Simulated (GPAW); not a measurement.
## Sr(111): dipole along the normal against field, fitted and tested on a withheld row

System: Sr(111), 7 Sr in the cell. Cell as run: a = 4.299, b = 4.299, c = 35.062 Å, angles 90.0, 90.0, 60.0°, 7 atoms. From the study “A 7-layer slab of Sr(111) in an electric field”.

Method: GPAW, PAW setups; slab in vacuum, relaxation; induced dipole against applied field (GPAW 26.7.0). Settings shared by all rows: cutoff 400 eV. The in-plane lattice was kept as typed, which isn't the functional's own and leaves some strain; spin-orbit coupling and temperature are left out.

The table, with one value held back:

```csv
field (V/Å),dipole along the normal (e·Å)
-0.2,-0.470
-0.1,-0.234
-0.05,-0.116
0,0.001
0.05,0.119
0.1,0.237
0.2,0.473
0.3,?
```

Q: Choose a law, fit it, and give the withheld dipole along the normal (field = 0.3 V/Å).

**Law.** In a weak field the induced dipole is proportional to the field, so the points should lie on a straight line whose intercept is the permanent dipole. In symbols, p = c0 + c1 F, with dipole along the normal in e·Å.

**Fit.** Least squares on 7 rows: the means are -3.9651e-18 for F and 0.00142857 for the value; the sums about the means are Sxx = 0.105 and Sxy = 0.24745. So c1 = Sxy/Sxx = 2.35667 and c0 = 0.00142857 − c1 × (-3.9651e-18) = 0.0014286.

```csv
field (V/Å),computed,fit,computed − fit
-0.2,-0.470,-0.4699,-0.0001
-0.1,-0.234,-0.2342,0.0002
-0.05,-0.116,-0.1164,0.0004
0,0.001,0.0014,-0.0004
0.05,0.119,0.1193,-0.0003
0.1,0.237,0.2371,-0.0001
0.2,0.473,0.4728,0.0002
```

The slope, 2.36 e Å²/V, is the response of the cell; times 14.40 eV Å it is a polarisability volume α of 33.9 Å³. Over the cell's area of 16.01 Å², 4πα/A = 26.6 Å, which in a slab model is d (1 − 1/ε).

**Prediction.** At field = 0.3 V/Å the law predicts 0.7084 e·Å. The computed value is 0.709 e·Å, within one unit of its last digit of the prediction. The row lies beyond the fitted rows, so this is an extrapolation. The miss is of the size of the rounding of the printed values.

Wall times in the study that this comes from, which may hold more runs than are used here (GPAW, whole script, PBE, Sr, 7 atoms, k-mesh 9×9, cutoff 400 eV): 8 runs, 3.1 to 9.1 min each, on 1 thread of AMD EPYC 7R13 (Zen 3), shared host.

[Logs are printed without paths, hosts, clocks, repeated set-up lines and the standing remarks that a program may print on its own settings, such as how far it seeks lower states.]

[Hosts, paths, dates, database ids (printed as entryN), source tags and the programs' standing remarks are cut or masked in the printed files.]
